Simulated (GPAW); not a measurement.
# Surface energy and work function of Co(0001) from slabs of 3 to 11 layers (PBE)

How do energy and work function of Co(0001) films settle with thickness, and what surface energy follows?

How it was computed: GPAW 26.7.0, plane waves at 450 eV with PAW setups; symmetric 1×1 slabs cut at the tabulated lattice constant (two decimals; low-temperature values for the alkali metals), atoms at bulk places, 7.5 Å of vacuum on each side, one in-plane mesh for all thicknesses, Fermi-Dirac smearing of 0.1 eV. Energies are extrapolated to zero smearing and count from the program's reference atoms. Functional PBE; spin-polarised. The cell's area is 5.456 Å².

Results, with one row withheld:

| layers | energy (eV) | work function (eV) |
| --- | --- | --- |
| 3 | −22.7928 | 5.00 |
| 4 | −30.8985 | 4.99 |
| 5 | −38.9883 | 4.98 |
| 6 | −47.0897 | 5.00 |
| 7 | −55.1872 | 5.01 |
| 8 | −63.2852 | 5.00 |
| 9 | −71.3806 | 5.00 |
| 10 | −79.4784 | 5.00 |
| 11 | ? | ? |

To predict: What surface energy do these runs give, and what energy and work function should the 11-layer slab have?

A: A slab of n layers has E(n) = nε + 2Aγ once its middle is bulk-like. A line through n = 6 to 10 has the slope ε = −8.0971 eV a layer and the intercept 2Aγ = 1.4924 eV (r.m.s. residual 0.6 meV). So γ = 1.4924 / (2 × 5.456 Å²) = 0.1368 eV/Å² = 2.19 J/m², with a standard error of under 0.01 J/m² from the scatter about the line. For 11 layers: 1.4924 + 11 × (−8.0971) = −87.575 eV; the run gives −87.575 eV, 0.6 meV over the line. The work function has no such law: from 6 to 10 layers it moves between 5.00 and 5.01 eV (mean 5.00), and the 11-layer slab gives 5.00 eV. The thinnest slab, 3 layers, lies 0.00 eV from that mean.

Caveats: The surfaces are unrelaxed, so γ is an upper bound for this functional and lattice constant. The tabulated lattice constant isn't the functional's own, which strains the slab a little.

Measured cost of this study's runs, whether or not they are used above (GPAW, whole script, PBE, spin-polarised, Co, k-mesh 24×24, cutoff 450 eV), all on 1 thread of Arm Neoverse N1, shared host:

| atoms | wall time |
| --- | --- |
| 3 | 5.5 min |
| 4 | 15 min |
| 5 | 16 min |
| 6 | 40 min |
| 7 | 33 min |
| 8 | 2.1 h |
| 9 | 75 min |
| 10 | 5.3 h |
| 11 | 1.9 h |
